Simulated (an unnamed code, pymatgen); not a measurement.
# What does ScTi₃Sn₂ look like in a diffractometer?

```cif
data_sample
_cell_length_a 5.59552
_cell_length_b 5.59552
_cell_length_c 4.72390
_cell_angle_alpha 90.0000
_cell_angle_beta 90.0000
_cell_angle_gamma 120.0000
_space_group_name_H-M_alt 'P6/mmm'
_space_group_IT_number 191
loop_
_space_group_symop_operation_xyz
  'x,y,z'
  '-x,-y,-z'
  'x-y,x,z'
  '-x+y,-x,-z'
  '-y,x-y,z'
  'y,-x+y,-z'
  '-x,-y,z'
  'x,y,-z'
  '-x+y,-x,z'
  'x-y,x,-z'
  'y,-x+y,z'
  '-y,x-y,-z'
  '-y,-x,-z'
  'y,x,z'
  '-x,-x+y,-z'
  'x,x-y,z'
  '-x+y,y,-z'
  'x-y,-y,z'
  'y,x,-z'
  '-y,-x,z'
  'x,x-y,-z'
  '-x,-x+y,z'
  'x-y,-y,-z'
  '-x+y,y,z'
loop_
_atom_site_label
_atom_site_type_symbol
_atom_site_fract_x
_atom_site_fract_y
_atom_site_fract_z
_atom_site_occupancy
  Sn1 Sn 0.666667 0.333333 0.000000 1
  Ti1 Ti 0.000000 0.500000 0.500000 1
  Sc1 Sc 0.000000 0.000000 0.000000 1
```

A made-up structure: cell and coordinates come from a PBE relaxation of a made-up starting structure.

Predict the lines for Co Kα (mean) X-rays, λ = 1.79026 Å, 5° to 100° (the 25 strongest lines), with isotropic B of 0.82 Å² (Sn), 1.11 Å² (Ti) and 1.31 Å² (Sc).

| 2θ (°) | d (Å) | I | hkl |
| --- | --- | --- | --- |
| 21.290 | 4.8459 | 45.7 | 100 |
| 21.846 | 4.7239 | 17.9 | 001 |
| 30.690 | 3.3826 | 1.6 | 101 |
| 37.319 | 2.7978 | 40.3 | 110 |
| 43.362 | 2.4229 | 2.0 | 200 |
| 43.659 | 2.4072 | 100.0 | 111 |
| 44.541 | 2.3620 | 25.8 | 002 |
| 49.064 | 2.1559 | 29.8 | 201 |
| 49.871 | 2.1232 | 9.2 | 102 |
| 58.514 | 1.8316 | 5.6 | 210 |
| 59.468 | 1.8048 | 19.5 | 112 |
| 63.910 | 1.6913 | 0.8 | 202 |
| 67.306 | 1.6153 | 6.6 | 300 |
| 69.287 | 1.5746 | 0.8 | 003 |
| 71.700 | 1.5284 | 20.1 | 301 |
| 76.406 | 1.4474 | 4.8 | 212 |
| 79.567 | 1.3989 | 11.7 | 220 |
| 81.434 | 1.3722 | 13.7 | 113 |
| 83.521 | 1.3440 | 1.9 | 310 |
| 83.727 | 1.3413 | 2.8 | 221 |
| 84.344 | 1.3333 | 6.8 | 302 |
| 85.370 | 1.3203 | 5.1 | 203 |
| 96.095 | 1.2036 | 15.0 | 222 |
| 98.569 | 1.1810 | 2.4 | 004 |
| 99.422 | 1.1735 | 3.7 | 401 |

The strongest lines are 111 at 43.66°, 100 at 21.29° and 110 at 37.32°. These are simulated lines (pymatgen; kinematic powder X-ray diffraction, neutral independent atoms without anomalous dispersion, Lorentz-polarisation factor of an unpolarised beam without monochromator). The library's third form-factor coefficient of Sn was corrected from 2.118 to 2.78.

Intensity goes as |F|² × multiplicity × Lorentz-polarisation factor, with F = Σ f exp(−B s²) × Σ exp 2πi(hx + ky + lz) over the elements, s = sin θ/λ (f in electrons):

| hkl | s (Å⁻¹) | Sn: f·T × phase sum | Ti: f·T × phase sum | Sc: f·T × phase sum | abs F | m | LP | I |
| --- | --- | --- | --- | --- | --- | --- | --- | --- |
| 111 | 0.208 | 38.49 × (2.00) | 15.06 × (1.00) | 14.08 × (1.00) | 106.1 | 12 | 11.9 | 100.0 |
| 210 | 0.273 | 34.02 × (-1.00) | 12.78 × (-1.00) | 11.86 × (1.00) | 34.9 | 12 | 6.1 | 5.6 |
| 100 | 0.103 | 45.76 × (-1.00) | 19.06 × (-1.00) | 17.99 × (1.00) | 46.8 | 6 | 55.7 | 45.7 |

For 111, |F| is 78 % of what all atoms in phase would give; for 210 it is 30 %.

Predict the lines for neutrons of λ = 1.909 Å, 10° to 90° (lines of intensity 0.1 or more), with isotropic B of 0.92 Å² (Sn), 1.43 Å² (Ti) and 1.56 Å² (Sc).

```tsv
2θ (°)	d (Å)	I	hkl
22.720	4.8459	22.9	100
23.315	4.7239	100.0	001
32.781	3.3826	1.6	101
39.896	2.7978	67.3	110
46.400	2.4229	1.2	200
46.721	2.4072	57.0	111
47.671	2.3620	4.2	002
52.558	2.1559	25.5	201
53.431	2.1232	8.1	102
62.817	1.8316	5.9	210
63.858	1.8048	55.4	112
67.965	1.7077	0.6	211
68.716	1.6913	1.3	202
72.444	1.6153	22.3	300
74.627	1.5746	10.9	003
77.292	1.5284	23.1	301
79.192	1.4976	0.2	103
82.518	1.4474	7.0	212
86.052	1.3989	4.7	220
88.148	1.3722	19.1	113
```

The strongest lines are 001 at 23.32°, 110 at 39.90° and 111 at 46.72°. These are simulated lines (pymatgen; kinematic powder neutron diffraction, constant wavelength, bound coherent scattering lengths of natural elements, Lorentz factor 1/(sin² θ cos θ), nuclear scattering alone).

Scattering powers: Sn Z = 50, b = 6.225 fm, Ti Z = 22, b = -3.438 fm and Sc Z = 21, b = 12.29 fm. Ti scatters neutrons with a negative length.

Run times and hardware (ScTi3Sn2), all on 4 threads of Arm Neoverse V2, shared host:

| program | run | level | atoms | k-mesh | cutoff | wall time |
| --- | --- | --- | --- | --- | --- | --- |
| pymatgen | X-ray powder pattern | – | – | – | – | 1.2 s |
| pymatgen | neutron powder pattern | – | – | – | – | 1.2 s |
| unnamed code | cell relaxation | PBE | 6 | 5×5×7 | 420 eV | 17 s |

[Logs are printed without paths, hosts, clocks, repeated set-up lines and the standing remarks that a program may print on its own settings, such as how far it seeks lower states.]

[A formula made up here can match a known compound.]
